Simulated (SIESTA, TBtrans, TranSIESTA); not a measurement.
# 5 layers of V in Fe(110), on the host's in-plane sites: electron transport, part 3 of 4

How much does the conductance of 5 layers of V in Fe(110), on the host's in-plane sites change when one lead's moments are turned? The current runs along the third cell vector; the first and last atoms are layers of the leads.

SIESTA 5.4.2, TranSIESTA 5.4.2 and TBtrans 5.4.2; LDA, numerical atomic orbitals (SZP), PseudoDojo norm-conserving files converted to PSML; Green functions with half-infinite leads (the session's first sound run).

So far. Step 2 (One principal layer of the lead): SIESTA lists orbital radii in bohr. The longest on the lead's atoms, 6.52 bohr, is 3.45 Å, so two such orbitals overlap up to 6.90 Å; the nearest atoms of layers two apart are 10.11 Å apart. The projectors of the pseudopotentials let the Hamiltonian reach a little farther than the overlap. Step 3 (The junction at zero bias, case parallel): The open region is not held to a fixed charge; it ends 6.8e-5 electron over neutrality, which is small.

## Step 4: Transmission at zero bias, case parallel

This step: LDA, numerical atomic orbitals (SZP), PseudoDojo norm-conserving files converted to PSML; open system by non-equilibrium Green functions (TBtrans 5.4.2).

T(E) comes from the Green function of the saved Hamiltonian with both leads attached, energy by energy.

Contents of TBT.fdf:

```
TS.Voltage 0 eV
%block TBT.k
  18 0 0 0.0
  0 20 0 0.0
  0 0 1 0.0
%endblock TBT.k
%block TBT.Contour.line
  from -1.02 eV to 1.02 eV
  delta 0.04 eV
  method mid-rule
%endblock TBT.Contour.line
TBT.T.Bulk true
TBT.DOS.Gf true
TBT.T.Eig 0
TBT.Elecs.Eta 0.0001 eV
%include DEV.fdf
```

Started as:

```sh
$ OMP_NUM_THREADS=1 mpirun -n 4 tbtrans TBT.fdf > parallel.tbt0.out
```

The program printed:

```text
[set-up: chosen lines alone; mixer, timer, moment and ruler lines and repeats of a warning are left out throughout]
                           *  WELCOME TO TBtrans  *
reinit: Reading from file TBT.fdf
reinit: System Label: DEV
tbt: Number of transport k-points = 182
tbt: Electronic temperature (reference)             =  300.0000 K
tbt: No applied bias
tbt:           >> Electrodes <<
tbt: >> Left
tbt:   Chemical shift                               =    0.000000 eV
tbt:   Electronic temperature                       =  300.000000 K
tbt:   Electrode self-energy imaginary Eta          =  0.1000E-03 eV
tbt: >> Right
tbt:   Chemical shift                               =    0.000000 eV
tbt:   Electronic temperature                       =  300.000000 K
tbt:   Electrode self-energy imaginary Eta          =  0.1000E-03 eV
ts:              >> TBtrans contour <<
 Left principal cell is perfect!
 Right principal cell is perfect!
Region (10): [A]-device
  [ 5 -- 14 ]
  [ 1 -- 4 ]
  [ 5 -- 8 ]
  [ 15 -- 18 ]
  [ 11 -- 14 ]
Region (3): [TRI] device region
tbt: [memory] sum of electrode and sparse: 5.408 MB
tbt: Estimated file size of DEV.TBT_UP.nc: 8.403 MB
[...]
Currents (ensure entire Fermi function window):
Left -> Right, V [V] / I [A]:  0.00000     V /  0.00000     A
Left -> Right, V [V] / P [W]:  0.00000     V /  0.00000     W
[...]
tbt: Estimated file size of DEV.TBT_DN.nc: 8.403 MB
[...]
Currents (ensure entire Fermi function window):
Left -> Right, V [V] / I [A]:  0.00000     V /  0.00000     A
Left -> Right, V [V] / P [W]:  0.00000     V /  0.00000     W
```

Elapsed: 71 s, on 4 MPI ranks of Arm Neoverse V2, shared host; peak memory 0.26 GiB.

This step gave:

- transmission of spin up: 0.4157
- transmission of spin down: 0.2251
- open channels, spin up: 1.343
- open channels, spin down: 0.4219
- conductance: 0.3221 G₀
- conductance per area: 4.41e14 S/m²

Each spin. Transmission against energy, zero at the Fermi level:

```csv
energy (eV),up,down
-1.000,0.433,0.722
-0.920,0.474,0.680
-0.800,0.430,0.595
-0.720,0.386,0.544
-0.600,0.405,0.389
-0.520,0.518,0.257
-0.440,0.443,0.228
-0.320,0.415,0.202
-0.240,0.412,0.199
-0.160,0.401,0.236
-0.080,0.450,0.229
-0.040,0.439,0.240
0.000,0.416,0.225
0.040,0.397,0.228
0.160,0.275,0.241
0.240,0.264,0.247
0.320,0.221,0.247
0.440,0.169,0.246
0.520,0.188,0.226
0.600,0.196,0.247
0.720,0.179,0.286
0.800,0.188,0.288
0.920,0.176,0.297
1.000,0.173,0.311
```

At the mean Fermi level; k in fractions of b1, b2. Transmission by k, spin up, the first 40 of 182 rows:

```csv
k1,k2,weight,t
-0.4444,-6.88e-18,0.005556,2.14e-5
-0.3889,4.50e-18,0.005556,1.93e-6
-0.3333,-2.14e-17,0.005556,0.5774
-0.2778,4.77e-18,0.005556,0.7417
-0.2222,-3.44e-18,0.005556,0.01631
-0.1667,-1.07e-17,0.005556,0.8001
-0.1111,-1.72e-18,0.005556,0.02006
-0.05556,-8.60e-19,0.005556,1.91e-4
0,0,0.002778,1.15e-7
0.5,1.63e-17,0.002778,5.75e-8
-0.4444,0.05,0.005556,1.546
-0.3889,0.05,0.005556,1.47
-0.3333,0.05,0.005556,0.1861
-0.2778,0.05,0.005556,0.992
-0.2222,0.05,0.005556,2.08e-4
-0.1667,0.05,0.005556,0.0625
-0.1111,0.05,0.005556,0.8791
-0.05556,0.05,0.005556,0.007423
0,0.05,0.005556,0.008183
0.05556,0.05,0.005556,1.83e-4
0.1111,0.05,0.005556,1.09e-4
0.1667,0.05,0.005556,0.08615
0.2222,0.05,0.005556,0.6406
0.2778,0.05,0.005556,0.006802
0.3333,0.05,0.005556,0.2166
0.3889,0.05,0.005556,0.1879
0.4444,0.05,0.005556,5.56e-7
0.5,0.05,0.005556,1.388
-0.4444,0.1,0.005556,0.6603
-0.3889,0.1,0.005556,0.5789
-0.3333,0.1,0.005556,1.335
-0.2778,0.1,0.005556,0.01991
-0.2222,0.1,0.005556,0.002028
-0.1667,0.1,0.005556,0.06534
-0.1111,0.1,0.005556,0.6704
-0.05556,0.1,0.005556,0.05811
0,0.1,0.005556,0.005617
0.05556,0.1,0.005556,0.001968
0.1111,0.1,0.005556,0.003151
0.1667,0.1,0.005556,0.01812
```

Mulliken DOS an atom, spin up over height of the atomic layer and energy from the Fermi level.

Values in states/eV, 22 rows by 10 columns, each cell a mean:
```
0.14 0.14 0.31 0.17 0.15 0.17 0.31 0.14 0.15 0.15
0.17 0.15 0.27 0.21 0.21 0.21 0.27 0.15 0.16 0.17
0.59 0.57 0.47 0.30 0.22 0.32 0.55 0.90 0.90 0.35
0.17 0.16 0.27 0.25 0.15 0.25 0.28 0.17 0.18 0.16
0.17 0.18 0.32 0.40 0.20 0.40 0.32 0.18 0.17 0.15
0.15 0.15 0.19 0.17 0.17 0.17 0.19 0.15 0.15 0.13
0.17 0.18 0.21 0.20 0.18 0.20 0.21 0.17 0.17 0.17
0.27 0.29 0.29 0.33 0.38 0.33 0.30 0.31 0.29 0.31
0.36 0.31 0.34 0.37 0.44 0.37 0.34 0.31 0.36 0.43
0.47 0.37 0.44 0.48 0.52 0.48 0.44 0.38 0.49 0.65
0.61 0.48 0.51 0.63 0.68 0.63 0.51 0.48 0.61 0.82
0.64 0.51 0.58 0.78 0.85 0.78 0.58 0.51 0.60 0.76
0.65 0.60 0.72 0.92 1.09 0.92 0.72 0.62 0.64 0.74
0.77 0.64 0.62 0.67 0.69 0.67 0.62 0.63 0.74 0.80
0.82 0.71 0.64 0.83 0.94 0.83 0.65 0.71 0.80 0.78
0.85 0.88 0.83 1.07 0.77 1.08 0.83 0.88 0.83 0.79
0.94 1.13 0.79 0.92 0.71 0.92 0.79 1.11 0.93 0.88
1.16 1.64 1.05 0.66 0.85 0.65 0.99 1.34 1.03 0.98
1.45 1.58 0.74 0.65 0.82 0.64 0.72 1.48 1.43 1.44
3.11 2.30 0.91 1.10 1.10 1.10 0.87 2.17 2.65 2.96
2.23 1.65 0.68 0.85 0.83 0.85 0.68 1.66 2.14 2.13
2.31 1.28 0.58 0.77 0.79 0.77 0.58 1.28 2.25 2.16
```
Columns: height of the atomic layer (Å) from 9.01 to 28.8 (not evenly spaced); rows upwards: energy from the Fermi level (eV) from -1 to 1.

At the mean Fermi level; k in fractions of b1, b2. Transmission by k, spin down, the first 40 of 182 rows:

```csv
k1,k2,weight,t
-0.4444,-6.88e-18,0.005556,2.31e-8
-0.3889,4.50e-18,0.005556,6.41e-9
-0.3333,-2.14e-17,0.005556,1.02e-11
-0.2778,4.77e-18,0.005556,2.08e-11
-0.2222,-3.44e-18,0.005556,5.36e-12
-0.1667,-1.07e-17,0.005556,0.2642
-0.1111,-1.72e-18,0.005556,0.01269
-0.05556,-8.60e-19,0.005556,2.07e-5
0,0,0.002778,0.02721
0.5,1.63e-17,0.002778,0.8052
-0.4444,0.05,0.005556,1.81e-8
-0.3889,0.05,0.005556,3.32e-8
-0.3333,0.05,0.005556,2.80e-11
-0.2778,0.05,0.005556,2.10e-11
-0.2222,0.05,0.005556,9.91e-12
-0.1667,0.05,0.005556,2.05e-11
-0.1111,0.05,0.005556,0.5726
-0.05556,0.05,0.005556,0.004079
0,0.05,0.005556,4.96e-6
0.05556,0.05,0.005556,1.53e-5
0.1111,0.05,0.005556,5.20e-4
0.1667,0.05,0.005556,0.05495
0.2222,0.05,0.005556,0.09568
0.2778,0.05,0.005556,1.87e-11
0.3333,0.05,0.005556,9.59e-11
0.3889,0.05,0.005556,1.68e-11
0.4444,0.05,0.005556,1.09e-9
0.5,0.05,0.005556,1.59e-8
-0.4444,0.1,0.005556,1.16e-8
-0.3889,0.1,0.005556,1.98e-10
-0.3333,0.1,0.005556,1.77e-10
-0.2778,0.1,0.005556,6.13e-13
-0.2222,0.1,0.005556,3.58e-13
-0.1667,0.1,0.005556,3.60e-11
-0.1111,0.1,0.005556,9.62e-9
-0.05556,0.1,0.005556,0.01897
0,0.1,0.005556,0.0232
0.05556,0.1,0.005556,0.001412
0.1111,0.1,0.005556,0.003664
0.1667,0.1,0.005556,0.01787
```

Mulliken DOS an atom, spin down over height of the atomic layer and energy from the Fermi level.

Values in states/eV, 22 rows by 10 columns, each cell a mean:
```
1.3 1.5 0.4 0.3 0.2 0.3 0.4 1.5 1.3 1.1
1.1 1.1 0.3 0.3 0.3 0.3 0.3 1.1 1.1 1.0
0.9 0.9 0.3 0.2 0.2 0.2 0.3 0.9 0.9 0.9
0.7 0.7 0.2 0.2 0.2 0.2 0.2 0.7 0.7 0.7
0.5 0.5 0.2 0.2 0.2 0.2 0.2 0.5 0.5 0.6
0.3 0.4 0.2 0.2 0.2 0.2 0.2 0.4 0.3 0.4
0.3 0.4 0.2 0.2 0.1 0.2 0.2 0.4 0.3 0.4
0.2 0.3 0.2 0.3 0.2 0.3 0.2 0.3 0.2 0.3
0.4 0.4 0.3 0.3 0.4 0.3 0.3 0.4 0.4 0.4
0.1 0.2 0.1 0.2 0.2 0.2 0.1 0.2 0.1 0.1
0.1 0.2 0.2 0.2 0.3 0.2 0.2 0.2 0.1 0.1
0.2 0.2 0.2 0.2 0.3 0.2 0.2 0.2 0.2 0.2
0.2 0.4 1.3 0.8 2.3 0.8 1.3 0.4 0.2 0.2
0.3 0.3 0.3 0.5 0.5 0.5 0.3 0.3 0.3 0.3
0.3 0.4 0.5 0.9 0.9 0.9 0.5 0.4 0.3 0.3
0.2 0.3 0.4 0.3 0.3 0.3 0.4 0.3 0.2 0.3
0.7 0.7 1.5 0.5 0.3 0.5 1.6 0.8 0.7 0.5
0.7 0.6 0.5 0.5 0.5 0.5 0.5 0.6 0.7 0.8
0.9 0.9 0.8 0.7 0.6 0.7 0.8 0.9 0.9 0.9
0.9 0.9 1.0 0.7 0.7 0.9 1.9 1.0 0.9 1.1
1.7 1.6 6.0 1.3 1.0 1.7 8.0 1.9 1.8 1.9
1.2 1.2 0.9 0.8 0.9 0.8 0.9 1.1 1.2 1.2
```
Columns: height of the atomic layer (Å) from 9.01 to 28.8 (not evenly spaced); rows upwards: energy from the Fermi level (eV) from -1 to 1.

Each spin. The open channels of the lead by energy, zero at the Fermi level:

```csv
energy (eV),up,down
-1.000,1.76,1.82
-0.960,1.74,1.78
-0.880,1.76,1.67
-0.840,1.83,1.58
-0.800,1.86,1.48
-0.720,1.73,1.34
-0.680,1.67,1.32
-0.640,1.59,1.28
-0.560,1.61,0.921
-0.520,1.57,0.777
-0.440,1.52,0.622
-0.400,1.54,0.588
-0.360,1.48,0.588
-0.280,1.46,0.483
-0.240,1.47,0.494
-0.200,1.44,0.483
-0.120,1.39,0.522
-0.080,1.38,0.494
-0.040,1.35,0.455
0.000,1.34,0.422
0.040,1.40,0.427
0.080,1.30,0.433
0.120,1.25,0.472
0.200,1.07,0.516
0.240,1.000,0.533
0.280,0.913,0.571
0.360,0.780,0.666
0.400,0.763,0.694
0.440,0.713,0.727
0.520,0.725,0.736
0.560,0.741,0.818
0.640,0.752,1.04
0.680,0.752,1.16
0.720,0.752,1.23
0.800,0.763,1.41
0.840,0.764,1.47
0.880,0.791,1.53
0.960,0.786,1.64
1.000,0.786,1.73
```

Each spin; device region. Table of density of states by energy, zero at the Fermi level; read off at these points; values in states/eV:

```csv
energy (eV),up,down
-1.000,13.2,10.1
-0.920,15.4,13.7
-0.880,12.3,37.8
-0.800,20.7,7.36
-0.720,11.3,7.39
-0.640,14.4,6.51
-0.600,8.46,6.32
-0.520,8.61,3.36
-0.440,8.18,2.75
-0.360,7.48,3.99
-0.320,8.01,3.31
-0.240,7.06,1.82
-0.160,6.88,2.06
-0.120,8.61,15.5
-0.040,6.27,2.47
0.000,5.97,1.70
0.040,6.18,2.39
0.120,5.07,1.55
0.160,4.27,1.49
0.240,3.23,5.78
0.320,3.66,2.57
0.360,2.27,2.33
0.440,1.78,2.61
0.520,1.63,2.50
0.600,1.96,3.82
0.640,4.00,4.07
0.720,1.86,4.71
0.800,9.40,5.85
0.880,2.05,6.75
0.920,1.90,7.13
1.000,1.66,8.52
```

The conductance is 0.322 G0. By hand: With G0 = 2e²/h = 77.48 µS, G = 0.322 × 77.48 µS = 25.0 µS, a resistance of 40.1 kΩ a cell. Per area that is a resistance of 0.00227 Ω µm².

## Step 5: The second electrode, moments turned, case antiparallel

This step: LDA, numerical atomic orbitals (SZP), PseudoDojo norm-conserving files converted to PSML; periodic bulk run (SIESTA 5.4.2).

System of this step: principal layer of the right lead, moments turned. The cell holds 4 atoms: 4 Fe. Its edges and angles: a = 2.830 Å, b = 2.451 Å, c = 8.004 Å, α = 90.0°, β = 90.0°, γ = 54.7°. The structure's axis is c.

With opposed moments the two leads differ, so the upper one needs an electrode run of its own, started with the moments turned.

Contents of ELECR.fdf:

```
SystemLabel ELECR
NumberOfAtoms 4
NumberOfSpecies 2
%block ChemicalSpeciesLabel
  1 26 Fe
  2 23 V
%endblock ChemicalSpeciesLabel
LatticeConstant 1.0 Ang
%block LatticeVectors
  2.830000 0.000000 0.000000
  1.415000 2.001112 0.000000
  0.000000 0.000000 8.004449
%endblock LatticeVectors
AtomicCoordinatesFormat Ang
%block AtomicCoordinatesAndAtomicSpecies
  0.000000 0.000000 1.000556 1
  1.415000 0.000000 3.001668 1
  0.000000 0.000000 5.002780 1
  1.415000 0.000000 7.003893 1
%endblock AtomicCoordinatesAndAtomicSpecies
%block DM.InitSpin
  1 -2.50
  2 -2.50
  3 -2.50
  4 -2.50
%endblock DM.InitSpin
XC.Functional LDA
XC.Authors PW92
PAO.BasisSize SZP
PAO.EnergyShift 0.01 Ry
PAO.SplitNorm 0.15
Mesh.Cutoff 300 Ry
ElectronicTemperature 300 K
Spin polarized
MaxSCFIterations 200
SCF.MustConverge true
SCF.DM.Tolerance 0.0001
SCF.H.Tolerance 0.001 eV
SCF.Mixer.Method Pulay
SCF.Mixer.Weight 0.05
SCF.Mixer.History 10
WriteMullikenPop 1
%block kgrid.MonkhorstPack
  10 0 0 0.0
  0 10 0 0.0
  0 0 12 0.0
%endblock kgrid.MonkhorstPack
Diag.ParallelOverK true
TS.HS.Save true
TS.DE.Save true
```

Started as:

```sh
$ OMP_NUM_THREADS=1 mpirun -n 4 siesta ELECR.fdf > antiparallel.lead2.out
```

The program printed:

```text
[set-up: chosen lines alone; mixer, timer, moment and ruler lines and repeats of a warning are left out throughout]
                           *  WELCOME TO SIESTA  *
reinit: Reading from file ELECR.fdf
reinit: System Label: ELECR
Semicore shell(s) with  8 electrons included in the valence for Fe
Semicore shell(s) with  8 electrons included in the valence for V
# WARNING: This information might be incomplete!
siesta: System type = bulk
initatomlists: Number of atoms, orbitals, and projectors:      4    52    72
redata: Spin configuration                          = collinear
redata: Mesh Cutoff                                 =   300.0000 Ry
redata: Max. number of SCF Iter                     =      200
Total number of electrons:    64.000000
siesta: k-grid: Number of k-points = 660
Attempting to read DM from file... Failed...
InitMesh: MESH = 30 x 24 x 90 = 64800
InitMesh: Mesh cutoff (required, used) =   300.000   349.401 Ry
[...]
iscf     Eharris(eV)        E_KS(eV)     FreeEng(eV)     dDmax    Ef(eV) dHmax(eV)
   scf:    1   -13602.370819   -13622.432153   -13622.439066  0.892433 -2.383685  6.958051
   scf:    2   -13623.782943   -13623.117480   -13623.124574  0.015269 -2.608091  6.246500
   scf:    3   -13626.950431   -13625.942085   -13625.950832  0.115245 -4.561174  0.359064
   scf:    4   -13625.918030   -13625.946538   -13625.954874  0.012889 -4.316531  0.568078
   scf:    5   -13625.987319   -13625.966958   -13625.974549  0.009209 -4.335573  0.207627
   scf:    6   -13625.971439   -13625.969354   -13625.976985  0.001305 -4.358724  0.138844
   scf:    7   -13625.971823   -13625.970895   -13625.978615  0.001887 -4.391808  0.036403
   scf:    8   -13625.971428   -13625.971169   -13625.978819  0.001206 -4.395410  0.009572
   scf:    9   -13625.971197   -13625.971183   -13625.978824  0.000107 -4.395407  0.007837
   scf:   10   -13625.971241   -13625.971214   -13625.978835  0.000606 -4.397383  0.007258
mix: Pulay -- inversion failed, > SVD [rank/size] 6 / 9
   scf:   11   -13625.971203   -13625.971209   -13625.978835  0.000088 -4.397518  0.006230
   scf:   12   -13625.971232   -13625.971222   -13625.978839  0.000215 -4.394698  0.001313
   scf:   13   -13625.971220   -13625.971221   -13625.978839  0.000025 -4.395074  0.000267
SCF Convergence by DM+H criterion
max |DM_out - DM_in|         :     0.0000249713
max |H_out - H_in|      (eV) :     0.0002669964
SCF cycle converged after 13 iterations
[...]
siesta: E_KS(eV) =           -13625.9712
[...]
Max    0.009945    constrained
[...]
siesta: Final energy (eV):
siesta:  Band Struct. =   -2301.355083
siesta:       Kinetic =    6301.838191
siesta:       Hartree =    3356.983378
siesta:         Edftu =       0.000000
siesta:       Eso     =       0.000000
siesta:    Ext. field =       0.000000
siesta:         Exch. =   -1769.627066
siesta:         Corr. =    -147.821481
siesta:     Bulk bias =       0.000000
siesta:   Exch.-corr. =   -1917.448547
siesta:  Ion-electron =  -13380.255540
siesta:       Ion-ion =   -7987.088703
siesta:       Ekinion =       0.000000
siesta: D3 dispersion =       0.000000
siesta:         Total =  -13625.971221
siesta:         Fermi =      -4.395074
[...]
WARNING: BASIS_ENTHALPY and BASIS_HARRIS_ENTHALPY files are deprecated. They will be removed in future releases.
[...]
Mulliken Atomic Populations:
Atom #   charge [q] valence [e]      Sz [e]  Species
     1    -0.000000   16.000000   -2.122072  Fe
     2    -0.000000   16.000000   -2.122072  Fe
     3     0.000000   16.000000   -2.122073  Fe
     4     0.000000   16.000000   -2.122073  Fe
-------------------------------------------
 Total     0.000000               -8.488290
[...]
Job completed
Job completed
```

It took 16 s on 4 MPI ranks; peak memory 0.71 GiB.

Numbers from this step:

- orbitals: 52

Mulliken moment by atom:

```csv
atom,Mulliken moment (μB)
Fe1,-2.12
Fe2,-2.12
Fe3,-2.12
Fe4,-2.12
```

(Continued in part 4 of 4.)

[Logs are printed without paths, hosts, clocks, repeated set-up lines and the standing remarks that a program may print on its own settings, such as how far it seeks lower states.]

[Hosts, paths, dates, database ids (printed as entryN), source tags and the programs' standing remarks are cut or masked in the printed files.]

[The hand estimate by Mott's formula is printed only where it lies within 25 % of the full integral.]
